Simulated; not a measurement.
## Ca on Ir(100): change of the work function

Wanted: Δφ(θ) for Ca/Ir(100), starting from the top site.

Program: an electronic-structure code. Level of theory: plane-wave DFT, PBE, built-in PAW, in the first sound run; inputs show where later runs differ. Results are calculated unless marked as measured.

## 1. Starting point

The cell holds 4 atoms: 4 Ir. Its edges and angles: a = 2.715 Å, b = 2.715 Å, c = 23.760 Å, α = 90.0°, β = 90.0°, γ = 90.0°. Vacuum lies along c.

## 2. The clean slab

The bare slab comes first, as the zero from which every change is counted. The two lowest layers are held at bulk places and the upper ones relax. The dipole correction removes the false field that a one-sided slab makes across the periodic vacuum, so each face gets a flat vacuum level of its own.

input.yaml

```yaml
crystal:
  lattice:
    - [2.7152900398, 0.0, 0.0]
    - [0.0, 2.7152900398, 0.0]
    - [0.0, 0.0, 23.76]
  atoms:
    - { symbol: Ir, position: [0.5, 0.5, 0.3787878788] }
    - { symbol: Ir, position: [0.0, 0.0, 0.4595959596] }
    - { symbol: Ir, position: [0.5, 0.5, 0.5404040404] }
    - { symbol: Ir, position: [0.0, 0.0, 0.6212121212] }
kpoints:
  mp_grid: { grid: [11, 11, 1] }
hamiltonian:
  xc: pbe
scf:
  occupations: { method: fermi_dirac, width: 0.1 }
  convergence: { dr2_threshold: 1.0e-08 }
efield:
  axis: 3
  dipole_correction: true
  ramp_position: 0.97
  ramp_width: 0.06
relax:
  f_tol: 0.02
  max_steps: 60
  constraints: [{ sites: [0, 1] }]
output:
  write_potential: true
  write_density: true
  volumetric_format: npy
```

Launch:

```sh
$ dft run input.yaml --threads 4 --pin off --max-ram 12288MiB --backend cpu --events-out ev --progress --plain --runs-dir out
```

Numbers of over 12 decimals in the logs are rounded to 6 here.

The program printed:

```text
Engine: dft, aarch64-unknown-linux-gnu
Pseudopotentials: kind: paw
Pseudopotential: Ir, paw, valence charge 17, recommended cutoff 420 eV (normal), Ir.paw
Functional definition: PBE
  parameter kappa = 0.804
  parameter beta = 0.066725
  exchange = pbe_x(kappa = kappa, mu = beta*pi^2/3)
  correlation = pbe_c(beta = beta)
Crystal: 4 atoms, lattice volume = 175.178 Å³
Basis set: ecut = 420 eV, 3491 PW (Γ), exchange–correlation on 40×40×320 points (8 copies of the dense FFT grid, shifted against one another)
Bands: 41, of which v1, the nominal top of the filled ones, is band 34 counted from 1 (33 counted from 0)
Symmetry: 8 space group operations
k-points: 21 of 121
Non-local potential: Ir, projectors of the file, l = 0: 3, l = 1: 2, l = 2: 2, l = 3: 1
PAW form: soft (Blöchl's): semilocal exchange-correlation on the pseudo side does not see the compensation charge
PAW one-centre angular grid: Ir, 590 points (default); XC on 64 Gauss nodes
Initial density: superposition of atomic densities (neutral atoms: chi_scale 0, normalization atom), corrected by the library's trained network
Initial wavefunctions: pseudopotential atomic-orbital guess
Functional: x = pbe(κ = 0.804, μ = 0.219515), c = pbe(β = 0.066725)
SCF iter   1: F=—  HF=-47738.584378 eV  |F-HF|=—  |Δ(HF+E_count)|=         —  Δρ=7.02e-3  dr2=6.47e-1  ethr=1.77e-3  p=0.000 e·Å  D=3.95e-14 V/Å  ΔV_dip=-0.00 eV  dr2_dipole=9.02e-7  V_vac-E_F(+/−)=5.13/5.13 eV  ⟨swp⟩=8.0  Hψ=3854  notcnv=0
efield: sawtooth ramp at fractional position 0.9700 (set: `efield.ramp_position`, or a place that a band, a saddle search or an elastic batch's reference lends), width 0.0600; the density the first Hamiltonian is built on has a dipole p = 0.000 e·Å; the dipole correction subtracts the counter field D = 3.95e-14 V/Å, which shifts the + side's vacuum level by -0.00 eV against the − side's; the planar-averaged density in the ramp window peaks in size at 9.4e-7 e/Å³
preconditioner: auto → LDOS  [metal: Δε(μ)=0.019 eV  Ē_g=5.964 eV  σ=0.100 eV  W_gap=0.05  n_scr=28 (ndim 8)  ℏωp=16.8 eV  f_vac=0.604  D(μ)=5.51/eV (n_scr^D=38)  β→1.0]
SCF iter   2: F=—  HF=-47738.564760 eV  |F-HF|=—  |Δ(HF+E_count)|=   1.96e-2  Δρ=3.60e-3  dr2=3.62e-2  ethr=9.52e-4  p=-0.000 e·Å  D=-5.24e-5 V/Å  ΔV_dip=0.00 eV  dr2_dipole=8.06e-7  V_vac-E_F(+/−)=5.47/5.47 eV  ⟨swp⟩=2.4  Hψ=1196  notcnv=0  defer=1
SCF iter   3: F=—  HF=-47738.564211 eV  |F-HF|=—  |Δ(HF+E_count)|=   5.49e-4  Δρ=2.20e-3  dr2=2.18e-2  ethr=5.32e-5  p=-0.000 e·Å  D=-8.48e-6 V/Å  ΔV_dip=0.00 eV  dr2_dipole=7.94e-8  V_vac-E_F(+/−)=5.45/5.45 eV  ⟨swp⟩=3.1  Hψ=1782  notcnv=0  defer=1
SCF iter   4: F=—  HF=-47738.560125 eV  |F-HF|=—  |Δ(HF+E_count)|=   4.09e-3  Δρ=3.44e-4  dr2=3.36e-4  ethr=3.20e-5  p=-0.000 e·Å  D=-1.22e-5 V/Å  ΔV_dip=0.00 eV  dr2_dipole=3.89e-8  V_vac-E_F(+/−)=5.51/5.51 eV  ⟨swp⟩=2.0  Hψ=1265  notcnv=0  defer=1
SCF iter   5: F=—  HF=-47738.560137 eV  |F-HF|=—  |Δ(HF+E_count)|=   1.26e-5  Δρ=1.58e-4  dr2=1.77e-4  ethr=4.94e-7  p=-0.000 e·Å  D=-6.35e-6 V/Å  ΔV_dip=0.00 eV  dr2_dipole=6.19e-9  V_vac-E_F(+/−)=5.53/5.53 eV  ⟨swp⟩=3.0  Hψ=1658  notcnv=0  defer=1
SCF iter   6: F=—  HF=-47738.560118 eV  |F-HF|=—  |Δ(HF+E_count)|=   1.93e-5  Δρ=5.79e-5  dr2=8.80e-6  ethr=2.60e-7  p=-0.000 e·Å  D=-8.23e-7 V/Å  ΔV_dip=0.00 eV  dr2_dipole=2.86e-10  V_vac-E_F(+/−)=5.55/5.55 eV  ⟨swp⟩=2.0  Hψ=1260  notcnv=0  defer=1
SCF iter   7: F=—  HF=-47738.560160 eV  |F-HF|=—  |Δ(HF+E_count)|=   4.15e-5  Δρ=1.69e-5  dr2=6.58e-7  ethr=1.29e-8  p=-0.000 e·Å  D=-2.67e-7 V/Å  ΔV_dip=0.00 eV  dr2_dipole=1.72e-10  V_vac-E_F(+/−)=5.55/5.55 eV  ⟨swp⟩=2.8  Hψ=1533  notcnv=0  defer=1
SCF iter   8: F=—  HF=-47738.560161 eV  |F-HF|=—  |Δ(HF+E_count)|=   1.75e-6  Δρ=5.60e-6  dr2=7.29e-8  ethr=9.67e-10  p=-0.000 e·Å  D=-9.17e-8 V/Å  ΔV_dip=0.00 eV  dr2_dipole=1.41e-11  V_vac-E_F(+/−)=5.55/5.55 eV  ⟨swp⟩=2.4  Hψ=1435  notcnv=0  defer=1
SCF iter   9: F=-47738.560162 eV  HF=-47738.560161 eV  |F-HF|=1.85e-8  |Δ(HF+E_count)|=   9.74e-8  Δρ=1.56e-6  dr2=4.84e-9  ethr=1.47e-11  p=-0.000 e·Å  D=-5.29e-8 V/Å  ΔV_dip=0.00 eV  dr2_dipole=1.64e-12  V_vac-E_F(+/−)=5.55/5.55 eV  ⟨swp⟩=11.0  Hψ=6817  notcnv=0
SCF 1 converged in 9 iterations: F = -47738.560162 eV  dr2 = 4.84e-9
  greatest PAW one-centre occupation: 1.000 electrons in one spin orbital (limit 2), on the Ir atom at site 1 (counted from 0), in its partial waves of l = 0
relax step   1: F+E_penalty+E_count = -47738.56016151 eV  Δ(F+E_penalty+E_count) = +0.000e0 eV  max|allowed force component| = 8.575e-1 eV/Å  Δτ_max = 0.0000 Å  (9 SCF iters, accepted)
Initial density: handed on by an earlier stage of this run
Initial wavefunctions: those handed on with the density
iter 1 solved again at ethr=2.87e-4 eV; its pass at ethr=3.10e-3 eV (dr2=1.95e-1 eV) is discarded
SCF iter   1: F=—  HF=-47738.577530 eV  |F-HF|=—  |Δ(HF+E_count)|=         —  Δρ=5.24e-3  dr2=1.84e-1  ethr=2.87e-4  p=0.000 e·Å  D=1.70e-8 V/Å  ΔV_dip=-0.00 eV  dr2_dipole=5.01e-2  V_vac-E_F(+/−)=5.53/5.53 eV  ⟨swp⟩=2.0  Hψ=3250  notcnv=0  defer=1
efield: sawtooth ramp at fractional position 0.9700 (set: `efield.ramp_position`, or a place that a band, a saddle search or an elastic batch's reference lends), width 0.0600; the density the first Hamiltonian is built on has a dipole p = 0.000 e·Å; the dipole correction subtracts the counter field D = 1.70e-8 V/Å, which shifts the + side's vacuum level by -0.00 eV against the − side's; the planar-averaged density in the ramp window peaks in size at 5.0e-6 e/Å³
preconditioner: auto → LDOS  [metal: Δε(μ)=0.011 eV  Ē_g=6.069 eV  σ=0.100 eV  W_gap=0.03  n_scr=28 (ndim 8)  ℏωp=16.8 eV  f_vac=0.605  D(μ)=5.74/eV (n_scr^D=38)  β→1.0]
SCF iter   2: F=—  HF=-47738.577158 eV  |F-HF|=—  |Δ(HF+E_count)|=   3.73e-4  Δρ=2.77e-3  dr2=3.07e-2  ethr=2.71e-4  p=0.002 e·Å  D=2.18e-3 V/Å  ΔV_dip=-0.05 eV  dr2_dipole=1.14e-4  V_vac-E_F(+/−)=5.53/5.58 eV  ⟨swp⟩=2.0  Hψ=1377  notcnv=0  defer=1
SCF iter   3: F=—  HF=-47738.569072 eV  |F-HF|=—  |Δ(HF+E_count)|=   8.09e-3  Δρ=5.76e-4  dr2=1.57e-3  ethr=4.51e-5  p=0.001 e·Å  D=8.77e-4 V/Å  ΔV_dip=-0.02 eV  dr2_dipole=2.30e-4  V_vac-E_F(+/−)=5.56/5.58 eV  ⟨swp⟩=2.4  Hψ=1384  notcnv=0  defer=1
SCF iter   4: F=—  HF=-47738.568828 eV  |F-HF|=—  |Δ(HF+E_count)|=   2.44e-4  Δρ=1.79e-4  dr2=1.32e-4  ethr=2.31e-6  p=0.001 e·Å  D=8.01e-4 V/Å  ΔV_dip=-0.02 eV  dr2_dipole=1.18e-5  V_vac-E_F(+/−)=5.56/5.58 eV  ⟨swp⟩=2.9  Hψ=1579  notcnv=0  defer=1
[...]
SCF iter   2: F=—  HF=-47738.586947 eV  |F-HF|=—  |Δ(HF+E_count)|=   1.01e-3  Δρ=1.24e-3  dr2=7.43e-3  ethr=9.36e-5  p=-0.000 e·Å  D=-9.14e-5 V/Å  ΔV_dip=0.00 eV  dr2_dipole=4.11e-4  V_vac-E_F(+/−)=5.58/5.58 eV  ⟨swp⟩=2.0  Hψ=1370  notcnv=0  defer=1
SCF iter   3: F=—  HF=-47738.585300 eV  |F-HF|=—  |Δ(HF+E_count)|=   1.65e-3  Δρ=2.94e-4  dr2=4.73e-4  ethr=1.09e-5  p=0.000 e·Å  D=3.75e-4 V/Å  ΔV_dip=-0.01 eV  dr2_dipole=1.06e-4  V_vac-E_F(+/−)=5.57/5.58 eV  ⟨swp⟩=2.8  Hψ=1483  notcnv=0  defer=1
SCF iter   4: F=—  HF=-47738.585262 eV  |F-HF|=—  |Δ(HF+E_count)|=   3.87e-5  Δρ=8.64e-5  dr2=2.12e-5  ethr=6.96e-7  p=0.000 e·Å  D=3.21e-4 V/Å  ΔV_dip=-0.01 eV  dr2_dipole=2.28e-6  V_vac-E_F(+/−)=5.57/5.58 eV  ⟨swp⟩=2.4  Hψ=1401  notcnv=0  defer=1
SCF iter   5: F=—  HF=-47738.585282 eV  |F-HF|=—  |Δ(HF+E_count)|=   1.98e-5  Δρ=3.51e-5  dr2=1.43e-6  ethr=3.12e-8  p=0.000 e·Å  D=3.84e-4 V/Å  ΔV_dip=-0.01 eV  dr2_dipole=1.89e-9  V_vac-E_F(+/−)=5.57/5.58 eV  ⟨swp⟩=2.3  Hψ=1298  notcnv=0  defer=1
SCF iter   6: F=—  HF=-47738.585293 eV  |F-HF|=—  |Δ(HF+E_count)|=   1.10e-5  Δρ=9.20e-6  dr2=2.52e-7  ethr=2.11e-9  p=0.000 e·Å  D=4.40e-4 V/Å  ΔV_dip=-0.01 eV  dr2_dipole=2.57e-9  V_vac-E_F(+/−)=5.56/5.58 eV  ⟨swp⟩=2.2  Hψ=1520  notcnv=0  defer=1
SCF iter   7: F=—  HF=-47738.585293 eV  |F-HF|=—  |Δ(HF+E_count)|=   4.83e-7  Δρ=3.72e-6  dr2=4.57e-8  ethr=3.71e-10  p=0.000 e·Å  D=4.57e-4 V/Å  ΔV_dip=-0.01 eV  dr2_dipole=1.22e-11  V_vac-E_F(+/−)=5.56/5.57 eV  ⟨swp⟩=2.6  Hψ=1464  notcnv=0  defer=1
SCF iter   8: F=-47738.585293 eV  HF=-47738.585293 eV  |F-HF|=1.40e-8  |Δ(HF+E_count)|=   5.83e-8  Δρ=1.26e-6  dr2=5.38e-9  ethr=1.47e-11  p=0.000 e·Å  D=4.76e-4 V/Å  ΔV_dip=-0.01 eV  dr2_dipole=2.68e-10  V_vac-E_F(+/−)=5.56/5.57 eV  ⟨swp⟩=11.1  Hψ=6625  notcnv=0
SCF 3 converged in 8 iterations: F = -47738.585293 eV  dr2 = 5.38e-9
relax step   3: F+E_penalty+E_count = -47738.58529312 eV  Δ(F+E_penalty+E_count) = -1.642e-2 eV  max|allowed force component| = 3.401e-2 eV/Å  Δτ_max = 0.0287 Å  (8 SCF iters, accepted)
[...]
relax step   4: F+E_penalty+E_count = -47738.58520070 eV  Δ(F+E_penalty+E_count) = +9.242e-5 eV  max|allowed force component| = 2.848e-2 eV/Å  Δτ_max = 0.0091 Å  (7 SCF iters, rejected (line search))
SCF iter   1: F=—  HF=-47738.585387 eV  |F-HF|=—  |Δ(HF+E_count)|=         —  Δρ=3.78e-4  dr2=1.21e-3  ethr=1.42e-5  p=0.000 e·Å  D=5.01e-4 V/Å  ΔV_dip=-0.01 eV  dr2_dipole=3.97e-4  V_vac-E_F(+/−)=5.56/5.57 eV  ⟨swp⟩=2.1  Hψ=1721  notcnv=0  defer=1
efield: sawtooth ramp at fractional position 0.9700 (set: `efield.ramp_position`, or a place that a band, a saddle search or an elastic batch's reference lends), width 0.0600; the density the first Hamiltonian is built on has a dipole p = 0.000 e·Å; the dipole correction subtracts the counter field D = 5.01e-4 V/Å, which shifts the + side's vacuum level by -0.01 eV against the − side's; the planar-averaged density in the ramp window peaks in size at 4.2e-6 e/Å³
preconditioner: auto → LDOS  [metal: Δε(μ)=0.027 eV  Ē_g=6.023 eV  σ=0.100 eV  W_gap=0.07  n_scr=28 (ndim 8)  ℏωp=16.8 eV  f_vac=0.604  D(μ)=5.74/eV (n_scr^D=38)  β→1.0]
SCF iter   2: F=—  HF=-47738.585325 eV  |F-HF|=—  |Δ(HF+E_count)|=   6.21e-5  Δρ=1.09e-4  dr2=1.02e-4  ethr=1.77e-6  p=0.000 e·Å  D=4.51e-4 V/Å  ΔV_dip=-0.01 eV  dr2_dipole=2.77e-5  V_vac-E_F(+/−)=5.56/5.57 eV  ⟨swp⟩=2.0  Hψ=1367  notcnv=0  defer=1
SCF iter   3: F=—  HF=-47738.585329 eV  |F-HF|=—  |Δ(HF+E_count)|=   4.04e-6  Δρ=8.07e-5  dr2=2.26e-5  ethr=1.50e-7  p=0.000 e·Å  D=4.68e-4 V/Å  ΔV_dip=-0.01 eV  dr2_dipole=4.24e-8  V_vac-E_F(+/−)=5.56/5.57 eV  ⟨swp⟩=3.0  Hψ=1693  notcnv=0  defer=1
SCF iter   4: F=—  HF=-47738.585340 eV  |F-HF|=—  |Δ(HF+E_count)|=   1.13e-5  Δρ=1.43e-5  dr2=7.69e-7  ethr=3.33e-8  p=0.000 e·Å  D=4.52e-4 V/Å  ΔV_dip=-0.01 eV  dr2_dipole=1.37e-8  V_vac-E_F(+/−)=5.56/5.57 eV  ⟨swp⟩=2.4  Hψ=1450  notcnv=0  defer=1
SCF iter   5: F=—  HF=-47738.585351 eV  |F-HF|=—  |Δ(HF+E_count)|=   1.08e-5  Δρ=4.45e-6  dr2=3.67e-8  ethr=1.13e-9  p=0.000 e·Å  D=4.70e-4 V/Å  ΔV_dip=-0.01 eV  dr2_dipole=1.36e-9  V_vac-E_F(+/−)=5.56/5.57 eV  ⟨swp⟩=2.5  Hψ=1580  notcnv=0  defer=1
SCF iter   6: F=-47738.585351 eV  HF=-47738.585351 eV  |F-HF|=3.20e-8  |Δ(HF+E_count)|=   1.94e-7  Δρ=1.42e-6  dr2=7.63e-9  ethr=1.47e-11  p=0.000 e·Å  D=4.75e-4 V/Å  ΔV_dip=-0.01 eV  dr2_dipole=3.51e-10  V_vac-E_F(+/−)=5.56/5.57 eV  ⟨swp⟩=10.8  Hψ=6610  notcnv=0
SCF 5 converged in 6 iterations: F = -47738.585351 eV  dr2 = 7.63e-9
relax step   5: F+E_penalty+E_count = -47738.58535135 eV  Δ(F+E_penalty+E_count) = -5.823e-5 eV  max|allowed force component| = 3.086e-4 eV/Å  Δτ_max = 0.0035 Å  (6 SCF iters, accepted)
NSCF: frozen V_eff on 21 k-points
the band table was solved once a step of the walk had ended and its energy, with any forces and stress, was formed, with the checks that follow a solve (4279 applications of the Hamiltonian). They found nothing against the state; the energy, forces and stress were not computed again (output.eigenvalues in the input reference)
WARN: The output density's exchange-correlation potential varies sharply where the density is thin. Do not read a vacuum level from v_tot or v_xc, or from such a field of the output density. On a cell that repeats whose density bears no net charge and no dipole along the vacuum's axis use v_es (v_loc + v_h of the components); under efield.dipole_correction with no amplitude use v_es + v_field, which holds any externa [...]
SCF converged after 6 iterations
Free energy (F): -47738.585351 eV
Harris-Foulkes:  -47738.585351 eV  (|F-HF|=3.20e-8)
Internal energy: -47738.399720 eV  (E = F + TS)
E sigma→0 (E₀):  -47738.492536 eV
Entropy (-TS):   -0.185631 eV (-46.408 meV/atom)
Fermi energy:    4.533024 eV
Dipole field:    D = 0.000448 V/Å  (p = 0.000434 e·Å, saw-weighted, corrected)
Work function:   Φ+ = 5.5623 eV   Φ− = 5.5729 eV
Levels:          The Fermi level and band energies are counted from a zero that moves with the ramp; work functions are not
--- Per-component energies (eV) ---
  E_band       = -1742.847619
  E_kinetic    = 2485.639137
  E_local      = -108957.000603  (includes V_loc(G=0)·N_el)
  E_nonlocal   = 292.594751
  E_hartree    = 53278.981396
  E_xc         = -1067.334510
  E_vxc        = -1194.110120  (∫ρ·V_xc dr)
  E_paw        = -36893.863222  (= ΣΔE_a)
  E_vpaw       = -927.939207  (= ΣTr[D̂ρ^β])
  E_aug_tail   = 0.000225  (compensation charges beyond the density's cutoff)
  E_efield     = 0.000000  (sawtooth field / dipole correction)
  E_vefield    = -0.000236  (∫n·V_field dr)
  E_ewald      = 43122.583107
  E_smearing   = -0.185631  (= −TS)
  E_closure    = -0.000000  (closes the sum)
  Σ components = -47738.585351   (vs F -47738.585351, Δ=0.00e0)
--- Forces (eV/Å), atoms counted from 1 ---
  atom   1  Ir     0.00000000     0.00000000     0.62766888
  atom   2  Ir     0.00000000     0.00000000    -0.62706372
  atom   3  Ir    -0.00000000     0.00000000    -0.00030859
  atom   4  Ir    -0.00000000     0.00000000    -0.00027232
  max |Σ_I F_I| component: 2.42e-5 eV/Å
--- Band table (eV; the first three rows and the last of 21) ---
  k-point 0: bands = [... 30 lower, 3.1853, 3.6896, 4.3762, 4.4577, 4.4577, 4.6555, 5.3321, 5.5797, ... 3 higher]
  k-point 1: bands = [... 30 lower, 3.2180, 3.5807, 3.6199, 3.8227, 4.5951, 4.8457, 5.0581, 5.4072, ... 3 higher]
  k-point 2: bands = [... 30 lower, 3.1187, 3.3343, 3.3944, 3.4710, 4.3844, 4.6736, 4.7374, 5.3763, ... 3 higher]
  k-point 20: bands = [... 30 lower, 4.9491, 5.0186, 5.5535, 5.8362, 6.3439, 6.5302, 7.4516, 8.8027, ... 3 higher]
--- Relaxed structure (5 steps of the walk, 4 accepted, 0 SCFs on fresh bases) ---
  F+E_penalty+E_count = -47738.58535135 eV   max|allowed force component| = 3.086e-4 eV/Å
  atoms:
    - { symbol: Ir, position: [0.5, 0.5, 0.3787878788] }
    - { symbol: Ir, position: [0.0, 0.0, 0.4595959596] }
    - { symbol: Ir, position: [0.5, 0.5, 0.542406] }
    - { symbol: Ir, position: [0, 0.0, 0.620517] }
```

It took 19 s on 4 threads of Arm Neoverse V1, shared host; peak memory 0.49 GiB.

The steps of the relaxation:

```tsv
step	energy less that of the first step (eV)	largest force component (eV/Å)
1	0.0000	0.8575
2	-0.0087	0.6937
3	-0.0251	0.0340
4	-0.0250	0.0285
5	-0.0252	0.0003
```

Relaxation step 4 was tried and not accepted.

The run keeps the 8 symmetry operations that it works with, so distortions that break them were not tested.

The atoms that moved most (Å):

```tsv
atom	dx	dy	dz	length
Ir3	0.000	0.000	0.048	0.048
Ir4	0.000	0.000	-0.017	0.017
```

Final coordinates:

```xyz
4
Lattice="2.7153 0.0000 0.0000 0.0000 2.7153 0.0000 0.0000 0.0000 23.7600" Properties=species:S:1:pos:R:3
Ir    1.3576    1.3576    9.0000
Ir    0.0000    0.0000   10.9200
Ir    1.3576    1.3576   12.8876
Ir    0.0000    0.0000   14.7435
```

This step gave:

* energy at zero smearing: -47738.4925 eV
* work function, upper face: 5.562 eV
* dipole along the normal: 4.34e-4 e·Å

Running mean over 1.92 Å of the planar mean; the ramp of the sawtooth is left out. The electron's electrostatic potential energy less the Fermi level by z:

```tsv
z (Å)	electron's electrostatic potential energy less the Fermi level (eV)
3.0	5.57
3.5	5.57
4.0	5.57
4.5	5.57
5.0	5.57
5.5	5.56
6.0	5.52
6.5	5.36
7.0	4.75
7.5	2.22
8.0	-3.50
8.5	-9.50
9.0	-12.3
9.5	-13.0
10.0	-13.2
10.5	-13.3
11.0	-13.3
11.5	-13.1
12.0	-13.0
12.5	-13.3
13.0	-13.7
13.5	-14.0
14.0	-13.9
14.5	-13.2
15.0	-11.5
15.5	-6.72
16.0	-0.288
16.5	3.91
17.0	5.14
17.5	5.46
18.0	5.53
18.5	5.55
19.0	5.56
19.5	5.56
20.0	5.56
20.5	5.56
```

The relaxation took 5 steps and lowered the energy by 0.025 eV; the largest force on the free atoms ends at 3.1e-4 eV/Å.

The work function of the upper face is 5.56 eV.

[end of part 1 of 5]

[Logs are printed without paths, hosts, clocks, repeated set-up lines and the standing remarks that a program may print on its own settings, such as how far it seeks lower states.]

[Hosts, paths, dates, database ids (printed as entryN), source tags and the programs' standing remarks are cut or masked in the printed files.]

[Maps of the electrostatic potential energy from the program leave out the sawtooth potential of an applied field or a dipole correction, so their vacuum need not be flat; planar profiles and work functions include it.]
